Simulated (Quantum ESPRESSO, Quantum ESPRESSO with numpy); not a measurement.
# NaAgBr2 (invented, started as alpha-NaFeO2): Seebeck coefficient, 600 K against p-type doping, fitted and tested on a withheld row

System: NaAgBr2 (invented, started as alpha-NaFeO2), 1 Na, 1 Ag and 2 Br in the cell, space group R-3m. Cell as run: a = 6.990, b = 6.990, c = 6.990 Å, angles 34.5, 34.5, 34.5°, 4 atoms. From the study “Band extrema and thermoelectric coefficients of NaAgBr2 (invented, started as alpha-NaFeO2)”.

Method: DFT PBEsol, scalar-relativistic, plane waves, GBRV ultrasoft pseudopotentials (Quantum ESPRESSO 7.5). Settings shared by all rows: cutoff 45 Ry. At 300 K and 1e18 cm⁻³ the holes give a Lorenz number of 2.76e-8 V²/K², against 1.86e-8 for one parabolic band: non-parabolic or further bands raise it, and so does an edge that the interpolation resolves poorly, so the value is rough. Semilocal functionals usually give gaps that are too small, and light masses that are too light along with them. Spin–orbit coupling is left out, which can shift and split bands of the heavier elements. The structure was built on a prototype and is not known to exist; its stability against other structures was not tested.

Mean of the diagonal.

Computed values, one withheld:

| p-type doping (cm⁻³) | Seebeck coefficient, 600 K (μV/K) |
| --- | --- |
| 1.000e17 | 1052.6 |
| 1.000e18 | 854.2 |
| 3.000e18 | 759.5 |
| 1.000e19 | ? |
| 3.000e19 | 561.3 |
| 1.000e20 | 458.1 |
| 3.000e20 | 364.9 |
| 1.000e21 | 264.9 |

Choose a law, fit it, and give the withheld Seebeck coefficient, 600 K (p-type doping = 1.000e19 cm⁻³).

**Law.** For a non-degenerate semiconductor the Seebeck coefficient moves by (k/e) ln 10 = 198 μV/K for each decade of carriers, a straight line in log10 n. Only rows with |S| over 200 μV/K (a picked bound, near the onset of degeneracy) and past any maximum of |S| are used. In symbols, S = c0 + c1 log10 n, with Seebeck coefficient, 600 K in μV/K.

**Fit.** Least squares on 7 rows: the means are 19.2044 for log10 n and 616.5 for the value; the sums about the means are Sxx = 12.39 and Sxy = -2444.23. So c1 = Sxy/Sxx = -197.274 and c0 = 616.5 − c1 × 19.2044 = 4405.03.

| p-type doping (cm⁻³) | log10 n | computed | fit | computed − fit |
| --- | --- | --- | --- | --- |
| 1.000e17 | 17 | 1052.6 | 1051.37 | 1.23 |
| 1.000e18 | 18 | 854.2 | 854.10 | 0.10 |
| 3.000e18 | 18.477 | 759.5 | 760.00 | -0.50 |
| 3.000e19 | 19.477 | 561.3 | 562.72 | -1.42 |
| 1.000e20 | 20 | 458.1 | 459.55 | -1.45 |
| 3.000e20 | 20.477 | 364.9 | 365.45 | -0.55 |
| 1.000e21 | 21 | 264.9 | 262.28 | 2.62 |

The slope is -197 μV/K a decade, 99 % of the non-degenerate 198.

**Prediction.** At p-type doping = 1.000e19 cm⁻³, log10 n = 19, so the law predicts 656.82 μV/K. The computed value is 655.8 μV/K, 1.02 below the prediction (0.2 % of it). The row lies between fitted rows, so this is an interpolation. The miss is smaller than the rms residual of the fit, 1.37.

Measured cost of this study's runs, whether or not they are used above (Quantum ESPRESSO's pw.x, PBEsol, NaAgBr2, 4 atoms, cutoff 45 Ry), all on 4 MPI ranks of Arm Neoverse V2, shared host:

| run | k-mesh | dense mesh | runs | wall time |
| --- | --- | --- | --- | --- |
| SCF | 6×6×6 | – | 2 | 29 to 53 s each |
| cell relaxation | 6×6×6 | – | 1 | 12 min |
| states at fixed density | 12×12×12 | 12×12×12 | 1 | 3 min |
| bands at fixed density | – | – | 2 | 59 s to 2.9 min each |

Each time is that of one step. Some steps read the files of earlier runs, which need not all be listed here.

[Hosts, paths, dates, database ids (printed as entryN), source tags and the programs' standing remarks are cut or masked in the printed files.]
